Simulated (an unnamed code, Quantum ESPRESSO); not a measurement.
# 1T-SnSTe, 1 layer: simulated STM images, part 3 of 5

What would a tunnelling microscope show on 1T-SnSTe, 1 layer at either bias?

Quantum ESPRESSO 7.5; plane-wave DFT, PBE, GBRV ultrasoft pseudopotentials; geometry and cross-check by the unnamed code with PAW datasets.

So far. Step 2 (Relaxation with the unnamed code): The relaxation lowers the energy by 887 meV an atom. Step 4 (Electrostatic potential): The vacuum slopes by 57 meV/Å, alike on both sides: the field of the images of an uncorrected polar slab, so these levels are no clean work functions.

## Step 6: States from -1 to 0 eV

Level of this step: Tersoff-Hamann image from the integrated local DOS; plane-wave DFT, PBE, GBRV ultrasoft pseudopotentials (Quantum ESPRESSO).

plot_num = 10 sums |ψ|² between emin and emax. In the Tersoff-Hamann picture the current is taken as proportional to this sum, best at low bias; filled states show at negative sample bias.

The input, ildos0.in:

```
&inputpp
  prefix = 'nscf'
  outdir = './out'
  filplot = 'ildos0.dat'
  plot_num = 10
  emin = -1.3626
  emax = -0.3626
/
```

On the command line:

```console
$ OMP_NUM_THREADS=1 mpirun -n 2 pp.x -in ildos0.in > ildos0.out
```

The program printed:

```text
[banner, memory and clock lines left out]
Program POST-PROC v.7.5 starts

          URL

     ./out/nscf.save/

     IMPORTANT: XC functional enforced from input :
     Exchange-correlation= PBE
                           (   1   4   3   4   0   0   0)
     Any further DFT definition will be discarded
     Please, verify this is what you really want

     negative rho (up, down):  4.431E-05 0.000E+00

     Calling punch_plot, plot_num =  10
     Writing data to file  ildos0.dat
     Message from routine chdens:
     namelist plot not found or invalid, exiting
```

This step gave:

```
corrugation, -1 to 0 eV, current set at 2.5 Å                                   : 0.5442 Å
corrugation, -1 to 0 eV, current set at 3.5 Å                                   : 0.3251 Å
decay constant κ of the states from -1 to 0 eV (the density falls as exp(−2κz)) : 1.360 Å⁻¹
```

Window -1 to 0 eV. Table of planar mean of the window's density by height over the top atom:

```csv
height over the top atom (Å),planar mean of the window's density (e/Å³)
1.50,8.1e-4
1.70,4.8e-4
1.90,2.8e-4
2.10,1.6e-4
2.30,9.6e-5
2.50,5.6e-5
2.70,3.3e-5
2.90,1.9e-5
3.10,1.1e-5
3.30,6.5e-6
3.50,3.8e-6
3.70,2.2e-6
3.90,1.3e-6
4.10,7.2e-7
4.30,4.2e-7
4.50,2.5e-7
4.70,1.5e-7
4.90,8.9e-8
```

Density over a1 and a2. Window -1 to 0 eV about the Fermi level; constant height, 2.5 Å over the top atom.

Ten even steps from '0' (2.35 × 1e-5 e/Å³) to '9' (8.62 × 1e-5 e/Å³), each cell a mean:
```
00001223455667777776654432110000
00112234556778888776654332110000
11223445677888888876654332111000
12234556778899998876654332211111
23445667889999998876654432221122
34556778999999998876654433222223
45667889999999998876654433333334
56778899999999998876655443333445
67788899999999988776655444444555
77788899999998887766555444445566
77788888888888877666555545555666
77777888888777766665555555555666
66777777777766666555555555555666
66666666666665555555555555555555
55555555555555555555555555555555
44333334444444445555555555444444
33222223333344445555555544444333
22111222233344445555555444433322
11111112223344555555555443332211
00000111223445555666555443322110
00000112234455666666655433211000
00000122344556667766654432211000
```
Columns: a1 from 0 to 0.969; rows upwards: a2 from 0 to 0.969.

Tip height over the top atom over a1 and a2. Window -1 to 0 eV about the Fermi level; constant current, set by the mean density at 2.5 Å.

Values in Å, 12 rows by 16 columns, each cell a mean:
```
2.15 2.23 2.33 2.42 2.49 2.54 2.58 2.59 2.59 2.57 2.52 2.46 2.38 2.29 2.19 2.14
2.27 2.36 2.44 2.51 2.56 2.59 2.61 2.62 2.60 2.57 2.52 2.46 2.38 2.30 2.23 2.22
2.40 2.46 2.52 2.57 2.61 2.63 2.63 2.63 2.61 2.57 2.52 2.46 2.39 2.34 2.31 2.34
2.49 2.54 2.58 2.62 2.64 2.64 2.64 2.63 2.60 2.57 2.52 2.47 2.42 2.40 2.40 2.44
2.55 2.59 2.61 2.63 2.64 2.64 2.63 2.62 2.59 2.56 2.52 2.48 2.45 2.45 2.47 2.51
2.57 2.60 2.61 2.62 2.62 2.62 2.61 2.60 2.57 2.55 2.52 2.49 2.48 2.49 2.52 2.55
2.57 2.58 2.58 2.58 2.58 2.58 2.57 2.56 2.54 2.52 2.51 2.50 2.50 2.51 2.53 2.55
2.52 2.52 2.52 2.52 2.52 2.52 2.52 2.52 2.51 2.50 2.50 2.50 2.50 2.51 2.51 2.52
2.45 2.44 2.43 2.44 2.45 2.46 2.47 2.48 2.49 2.50 2.50 2.50 2.49 2.48 2.47 2.46
2.33 2.32 2.32 2.34 2.38 2.42 2.45 2.48 2.50 2.51 2.51 2.49 2.47 2.43 2.40 2.36
2.20 2.20 2.23 2.30 2.36 2.42 2.47 2.51 2.53 2.53 2.52 2.48 2.44 2.38 2.31 2.24
2.11 2.15 2.24 2.33 2.41 2.48 2.52 2.55 2.56 2.55 2.52 2.47 2.41 2.32 2.23 2.15
```
Columns: a1 from 0 to 0.969; rows upwards: a2 from 0 to 0.969.

Density over a1 and a2. Window -1 to 0 eV about the Fermi level; constant height, 3.5 Å over the top atom.

Ten even steps from '_' (1.92 × 1e-6 e/Å³) to '@' (4.99 × 1e-6 e/Å³), each cell a mean:
```
__........::--====++++**####%%%%%%%%####**++++==--::::........__
........::--====++****######%%%%%%##%%****++====--::........____
......----====++**##%%%%##%%%%%%##%%####**++==--==::............
::::--====++++**####%%%%%%%%%%%%%%####**++++====--::::::......::
==--====++++**%%##%%%%%%%%@@%%%%%%##%%##++++========::::----::::
====++++##**####%%%%@@@@%%@@%%%%%%######**++++====----======--==
++++****%%##%%%%%%@@@@@@@@@@%%%%%%####****++++++======++======++
****##%%##%%@@@@%%%%@@@@%%@@%%%%%%##%%##******++++==++++==++****
########%%%%%%@@@@@@@@@@%%%%%%%%##########%%##++**++****++**####
##%%%%@@%%%%@@%%%%%%%%%%%%%%%%%%%%%%####**####****++****########
##%%%%%%##%%%%%%%%%%%%%%##%%%%%%%%############******############
##%%####%%##########%%%%####%%##%%##**####################**####
##########**####**##############%%##**##########**##############
**********++++++********######**########%%%%##@@##########**####
++++++====++====++++++++############**##%%++##%%**############**
========----========++++++******######%%%%%%%%######******++++++
==------------====--====++**++**####**##########********==++====
--::..::..::::----======********##############****++**++====::::
::........::::::--==++==++****######**########****====++==--::::
..............----======++**##**%%##**%%**##**++++====----......
__..____....::::----++++##%%**##%%########%%**++==--::::....____
______....::::======++++##################**++======::::....____
```
Columns: a1 from 0 to 0.969; rows upwards: a2 from 0 to 0.969.

Tip height over the top atom over a1 and a2. Window -1 to 0 eV about the Fermi level; constant current, set by the mean density at 3.5 Å.

Values in Å, 12 rows by 16 columns, each cell a mean:
```
3.29 3.33 3.39 3.44 3.49 3.52 3.54 3.56 3.55 3.53 3.50 3.47 3.42 3.36 3.31 3.28
3.35 3.40 3.43 3.48 3.52 3.55 3.56 3.57 3.55 3.53 3.49 3.44 3.41 3.37 3.33 3.32
3.43 3.45 3.50 3.54 3.56 3.58 3.58 3.57 3.56 3.54 3.49 3.46 3.43 3.39 3.38 3.40
3.48 3.52 3.54 3.57 3.58 3.59 3.58 3.57 3.56 3.53 3.50 3.48 3.45 3.45 3.45 3.47
3.53 3.55 3.56 3.58 3.58 3.58 3.58 3.57 3.55 3.53 3.53 3.51 3.50 3.50 3.50 3.53
3.55 3.56 3.56 3.57 3.58 3.57 3.56 3.56 3.56 3.54 3.54 3.53 3.52 3.53 3.54 3.54
3.55 3.54 3.54 3.54 3.53 3.54 3.53 3.55 3.55 3.55 3.54 3.54 3.54 3.55 3.55 3.55
3.50 3.49 3.49 3.49 3.50 3.50 3.54 3.54 3.54 3.54 3.55 3.55 3.54 3.54 3.54 3.54
3.46 3.44 3.42 3.45 3.46 3.48 3.51 3.52 3.55 3.54 3.55 3.55 3.54 3.52 3.50 3.49
3.38 3.38 3.39 3.40 3.43 3.45 3.50 3.51 3.54 3.55 3.54 3.53 3.51 3.48 3.44 3.41
3.31 3.31 3.33 3.37 3.42 3.46 3.51 3.53 3.55 3.54 3.54 3.51 3.47 3.44 3.38 3.33
3.27 3.28 3.33 3.39 3.44 3.48 3.53 3.54 3.56 3.54 3.52 3.49 3.44 3.38 3.32 3.28
```
Columns: a1 from 0 to 0.969; rows upwards: a2 from 0 to 0.969.

Density of the states in the window in the ca plane at fractional y = 0.000, with atoms of Sn within 0.2 Å of it.

Ten steps, logarithmic in the rise over the least value, from '0' (0.00 × 1e-2 Å⁻³) to '9' (6.88 × 1e-2 Å⁻³), each cell a mean:
```
00000000000000124455658654211000000000000000
00000000000001246777776543332100000000000000
00000000000001357998765434554210000000000000
00000000000002468999864246664210000000000000
00000000000002468999764335664210000000000000
00000000000001357888776544443210000000000000
00000000000001235666766553222100000000000000
00000000000000123334649744211000000000000000
```
Columns run along c (18.4 Å), rows up along a (3.7 Å). Atoms in or near the plane, at fractional coordinates: Sn at (0.52, 0.00).

Shared out to the nearest atoms, the density of the states in the window (by size) has 66 % on Te; its largest share on one atom is 66 % (Te1), and it takes 2 of the 3 atoms to pass 80 %.

## Step 7: States from 0 to 1 eV

The input, ildos1.in:

```
&inputpp
  prefix = 'nscf'
  outdir = './out'
  filplot = 'ildos1.dat'
  plot_num = 10
  emin = -0.3626
  emax = 0.6374
/
```

On the command line:

```console
$ OMP_NUM_THREADS=1 mpirun -n 2 pp.x -in ildos1.in > ildos1.out
```

Numbers from this step:

| Item | Value |
| --- | --- |
| corrugation, 0 to 1 eV, current set at 2.5 Å | 0.3468 Å |
| corrugation, 0 to 1 eV, current set at 3.5 Å | 0.2134 Å |
| decay constant κ of the states from 0 to 1 eV (the density falls as exp(−2κz)) | 1.235 Å⁻¹ |

Window 0 to 1 eV. The planar mean of the window's density by height over the top atom:

```csv
height over the top atom (Å),planar mean of the window's density (e/Å³)
1.50,0.00217
1.70,0.00129
1.90,7.7e-4
2.10,4.6e-4
2.30,2.7e-4
2.50,1.6e-4
2.70,9.9e-5
2.90,6.0e-5
3.10,3.6e-5
3.30,2.2e-5
3.50,1.4e-5
3.70,8.3e-6
3.90,5.1e-6
4.10,3.2e-6
4.30,2.0e-6
4.50,1.3e-6
4.70,8.1e-7
4.90,5.2e-7
```

Density over a1 and a2. Window 0 to 1 eV about the Fermi level; constant height, 2.5 Å over the top atom.

Ten even steps from '0' (1.04 × 1e-4 e/Å³) to '9' (2.44 × 1e-4 e/Å³), each cell a mean:
```
00001123345566666665544322110000
00112234456677777766554322110000
01123345667788888776654332110000
12234556778888888876654322111001
23345667889999998876654322111111
33456778899999998876554322111122
44567789999999998776544322212223
45677899999999988766543322222234
56678899999999887765443222222334
56778899999988876654433222223345
56778888888887766544332222223345
56677778877776655433222222233445
55666777766665544332222222233445
45555555555544433322222222233344
44444444444433332222221222223334
33333333333332222222222222222333
22222222222222222222222222222222
11111111122222222222222222222211
10011111112222233333332222211111
00000011112233333343333322211100
00000011223334444444443322111000
00000112233445555555444322110000
```
Columns: a1 from 0 to 0.969; rows upwards: a2 from 0 to 0.969.

Tip height over the top atom over a1 and a2. Window 0 to 1 eV about the Fermi level; constant current, set by the mean density at 2.5 Å.

Values in Å, 12 rows by 16 columns, each cell a mean:
```
2.32 2.36 2.41 2.46 2.51 2.55 2.57 2.58 2.58 2.56 2.53 2.49 2.44 2.38 2.34 2.31
2.37 2.42 2.48 2.53 2.57 2.60 2.61 2.61 2.60 2.58 2.54 2.49 2.44 2.38 2.35 2.34
2.44 2.50 2.54 2.58 2.61 2.63 2.63 2.63 2.61 2.58 2.54 2.49 2.44 2.39 2.38 2.40
2.50 2.55 2.59 2.62 2.64 2.64 2.64 2.63 2.61 2.57 2.53 2.48 2.43 2.41 2.42 2.45
2.54 2.58 2.61 2.63 2.64 2.64 2.63 2.62 2.59 2.55 2.51 2.46 2.43 2.42 2.45 2.49
2.56 2.59 2.61 2.62 2.62 2.62 2.61 2.59 2.56 2.52 2.47 2.44 2.42 2.44 2.47 2.52
2.55 2.57 2.59 2.59 2.59 2.58 2.56 2.54 2.50 2.47 2.43 2.41 2.42 2.45 2.48 2.52
2.52 2.53 2.54 2.54 2.54 2.53 2.51 2.48 2.45 2.43 2.41 2.40 2.42 2.44 2.47 2.50
2.47 2.48 2.48 2.48 2.47 2.46 2.45 2.44 2.42 2.41 2.41 2.41 2.42 2.43 2.45 2.46
2.40 2.40 2.40 2.40 2.41 2.42 2.42 2.43 2.43 2.44 2.44 2.43 2.43 2.42 2.41 2.41
2.34 2.34 2.35 2.37 2.40 2.43 2.45 2.47 2.48 2.48 2.47 2.46 2.43 2.40 2.37 2.35
2.30 2.32 2.35 2.39 2.44 2.48 2.51 2.53 2.53 2.53 2.51 2.48 2.44 2.39 2.35 2.31
```
Columns: a1 from 0 to 0.969; rows upwards: a2 from 0 to 0.969.

Density over a1 and a2. Window 0 to 1 eV about the Fermi level; constant height, 3.5 Å over the top atom.

Ten even steps from '0' (1.03 × 1e-5 e/Å³) to '9' (1.67 × 1e-5 e/Å³), each cell a mean:
```
00001223445666777766554332110000
00112334456777887776554432110000
11123445667778887776654332111000
22234556678888888776554332211111
33445567788999888776554433222212
34556678899999998776654433222223
45567788999999988776554433333334
56677899999999888776555433333345
66778889999999887766555444444455
67788888999888887765554444445555
67777888888887776665554444455566
67777777777776766555544444555566
66667667666666656545444444545555
55556555555556555544554554555555
44544444455455555544534544555555
43433334344444444445555444444444
33222223333344444444544444443333
21111222233344445545544444433322
10110112233334455545554443332211
00000112233344555555555433322110
00000112233456556665555433211000
00000123334456666665554433211000
```
Columns: a1 from 0 to 0.969; rows upwards: a2 from 0 to 0.969.

Tip height over the top atom over a1 and a2. Window 0 to 1 eV about the Fermi level; constant current, set by the mean density at 3.5 Å.

Ten even steps from '0' (3.38 Å) to '9' (3.58 Å), each cell a mean:
```
00011334556677877876665543211000
11123345566777887787665443211100
11233456777888898877655433211111
23344567778898898877665443222222
44556678889999999887655544322223
45567778999999999877665543333334
56677889999999999877665544344445
66788889999999898887666544444456
67788899999999898776665554455566
78788889999898887776665554555666
77788899999888877776665555566667
77788778878877777666555555556667
77777777777776666656555555656666
66666666666666666555655655556666
55555555555566665555645655555666
54444444455555555555665555555555
44333334444445455555555555554444
32222233334444555556555554443333
11111122244445566656665554443222
10011122334455666666665544332211
00001122344566667766666543322110
00011123445566777776655544321100
```
Columns: a1 from 0 to 0.969; rows upwards: a2 from 0 to 0.969.

## Step 8: Image for the window -0.3 to 0 eV

The input, ildos2.in:

```
&inputpp
  prefix = 'nscf'
  outdir = './out'
  filplot = 'ildos2.dat'
  plot_num = 10
  emin = -0.6626
  emax = -0.3626
/
```

On the command line:

```console
$ OMP_NUM_THREADS=1 mpirun -n 2 pp.x -in ildos2.in > ildos2.out
```

Read from the output:

| Property | Result |
| --- | --- |
| corrugation, -0.3 to 0 eV, current set at 2.5 Å | 0.8083 Å |
| corrugation, -0.3 to 0 eV, current set at 3.5 Å | 0.5292 Å |
| decay constant κ of the states from -0.3 to 0 eV (the density falls as exp(−2κz)) | 1.382 Å⁻¹ |

Window -0.3 to 0 eV. The planar mean of the window's density by height over the top atom:

```csv
height over the top atom (Å),planar mean of the window's density (e/Å³)
1.50,4.1e-4
1.70,2.5e-4
1.90,1.5e-4
2.10,8.7e-5
2.30,5.1e-5
2.50,3.0e-5
2.70,1.7e-5
2.90,1.0e-5
3.10,5.8e-6
3.30,3.4e-6
3.50,1.9e-6
3.70,1.1e-6
3.90,6.3e-7
4.10,3.6e-7
4.30,2.1e-7
4.50,1.2e-7
4.70,7.0e-8
4.90,4.1e-8
```

Tip height over the top atom over a1 and a2. Window -0.3 to 0 eV about the Fermi level; constant current, set by the mean density at 2.5 Å.

Ten even steps from '0' (1.86 Å) to '9' (2.66 Å), each cell a mean:
```
00123456778888999988877665432100
12344567788899999988877665432111
33456677889999999988877655433222
45566788899999999988877665443333
56677888999999999988877665544445
67788899999999999988877766555566
77888999999999999988877766666667
88899999999999999988887777777777
88999999999999999988888777777788
89999999999999999988888888888888
99999999999999999888888888888888
89999999999999988888888888888888
88888888888888888888888888888888
88888888888888888888888888888888
77777777777788888888888888888887
76666666677777888888888888887777
65555555666777788888888888777666
44444445566677788888888877766655
33333344556677888888888777665543
21122334566778888888888776654432
00012345567778888888887766543211
00012345667788889888887765543210
```
Columns: a1 from 0 to 0.969; rows upwards: a2 from 0 to 0.969.

## Step 9: Image for the window 0 to 2.2 eV

The input, ildos3.in:

```
&inputpp
  prefix = 'nscf'
  outdir = './out'
  filplot = 'ildos3.dat'
  plot_num = 10
  emin = -0.3626
  emax = 1.8374
/
```

On the command line:

```console
$ OMP_NUM_THREADS=1 mpirun -n 2 pp.x -in ildos3.in > ildos3.out
```

Numbers from this step:

```
corrugation, 0 to 2.2 eV, current set at 2.5 Å                                   : 0.3946 Å
corrugation, 0 to 2.2 eV, current set at 3.5 Å                                   : 0.2108 Å
decay constant κ of the states from 0 to 2.2 eV (the density falls as exp(−2κz)) : 1.104 Å⁻¹
```

Window 0 to 2.2 eV. The planar mean of the window's density by height over the top atom:

```csv
height over the top atom (Å),planar mean of the window's density (e/Å³)
1.50,0.00297
1.70,0.00183
1.90,0.00113
2.10,7.1e-4
2.30,4.5e-4
2.50,2.8e-4
2.70,1.8e-4
2.90,1.1e-4
3.10,7.4e-5
3.30,4.7e-5
3.50,3.1e-5
3.70,2.0e-5
3.90,1.3e-5
4.10,8.3e-6
4.30,5.4e-6
4.50,3.6e-6
4.70,2.4e-6
4.90,1.6e-6
```

Tip height over the top atom over a1 and a2. Window 0 to 2.2 eV about the Fermi level; constant current, set by the mean density at 2.5 Å.

Ten even steps from '_' (2.29 Å) to '@' (2.68 Å), each cell a mean:
```
______..::::--====++******############****++++====--::....______
__....::----==++++**########%%%%########****++====--::....______
..::::--==++++**####%%%%%%%%%%%%%%%%######**++====--::....______
::::--==++****####%%%%%%@@@@@@@@%%%%%%####**++====--::..........
--====++**####%%%%@@@@@@@@@@@@@@@@%%%%####**++==----::......::::
====++**####%%%%@@@@@@@@@@@@@@@@@@%%%%##****++==----::::::::::--
==++**####%%%%@@@@@@@@@@@@@@@@@@%%%%####**++++==--::::::::::--==
++**####%%%%@@@@@@@@@@@@@@@@@@@@%%%%##****++==----::::::::--====
****##%%%%@@@@@@@@@@@@@@@@@@@@%%%%##****++==----::::::::----==++
**####%%%%@@@@@@@@@@@@@@@@%%%%%%##****++==----::::::::::--====++
**####%%%%%%@@@@@@@@@@%%%%%%####****++==----::::..::::::--==++++
**######%%%%%%%%%%%%%%%%####****++++==--::::........::----==++++
****####################****++++====--::::..........::----==++++
++**********##**********++++====--::::..............::----====++
++++++++******++++++++++====----::::................::::----====
======================------::::::................::::::------==
----------------------::::::::::................::::::::::::----
::::::::::::::::::::::::::::::::::::::::::::::::::::::::::::::::
..................::::::::::------------------::::::::::::......
__________......::::::--------==============------::::::......__
__________....::::----======++++++++++++++====------::......____
________....::::--====++++++************++++====----::....______
```
Columns: a1 from 0 to 0.969; rows upwards: a2 from 0 to 0.969.

[end of part 3 of 5]

[Logs are printed without paths, hosts, clocks, repeated set-up lines and the standing remarks that a program may print on its own settings, such as how far it seeks lower states.]

[Hosts, paths, dates, database ids (printed as entryN), source tags and the programs' standing remarks are cut or masked in the printed files.]

[Maps of the electrostatic potential energy from the unnamed code leave out the sawtooth potential of an applied field or a dipole correction, so their vacuum need not be flat; planar profiles and work functions include it.]
